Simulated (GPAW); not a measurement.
# Calculated records

### Work function of honeycomb SnTe monolayer at several levels

The cell holds 2 atoms: 1 Te and 1 Sn. Its edges and angles: a = 4.175 Å, b = 4.175 Å, c = 15.686 Å, α = 90.0°, β = 90.0°, γ = 120.0°. Vacuum lies along c.

```
Te Sn
1.0
     4.17527    0.00000    0.00000
    -2.08763    3.61589    0.00000
     0.00000    0.00000   15.68560
Te Sn
1 1
Direct
  0.66667 0.33333 0.44627
  0.33333 0.66666 0.55373
```

```yaml
method: GPAW, PAW setups; slab in vacuum (and 2 further levels or steps)
program: GPAW 26.7.0
settings_of_one_run: mode pw, cutoff 400 eV, PBE, k mesh (9, 9), fermi-dirac smearing, smearing width 0.05 eV, nbands 200, dipole on, probe 4.8 Å, vac 7 Å
cost: 9 runs, 7.6 min in all on 1 thread of Arm Neoverse N1, shared host (the runs of this entry)
notes: The levels nearest the Fermi level on the mesh lie 1.90 eV apart, so the slab is gapped there: the smearing puts the Fermi level inside the gap, and from either face the ionisation energy is the work function plus 0.94 eV. Both are Kohn-Sham levels on the mesh, and semilocal gaps are too small, so the affinity tends to come out too large and the ionisation energy too small. Work functions of a gapped slab move with the place of the Fermi level in the gap; over the runs without a planted fault the highest filled level on the mesh lies 4.93 (lcao) to 5.28 eV (vdW-DF2) under the upper vacuum level. The relaxation of atoms and cell ran in a fully periodic cell without the dipole layer, so the atoms of this polar layer felt a small spurious field. The layer’s cell and atoms come from the relaxation; spin-orbit coupling and temperature are left out.
work_function_upper_and_lower_face_fermi_level_placed_in_the_gap_by_the_smearing: 4.092 and 4.626 eV
ionisation_energy_from_the_upper_face_highest_filled_level_on_the_mesh: 5.03 eV
electron_affinity_from_the_upper_face_lowest_empty_kohn_sham_level_on_the_mesh: 3.13 eV
dipole_along_the_normal: 0.0444 e Å
```

With plane waves and PBE the ionisation energy from the upper face is 5.03 eV and the Kohn-Sham electron affinity 3.13 eV. The two faces differ by 0.53 eV, the step that the slab's dipole makes (e p/(ε0 A) gives 0.53 eV), so the dipole layer is needed.

[Logs are printed without paths, hosts, clocks, repeated set-up lines and the standing remarks that a program may print on its own settings, such as how far it seeks lower states.]

[Hosts, paths, dates, database ids (printed as entryN), source tags and the programs' standing remarks are cut or masked in the printed files.]
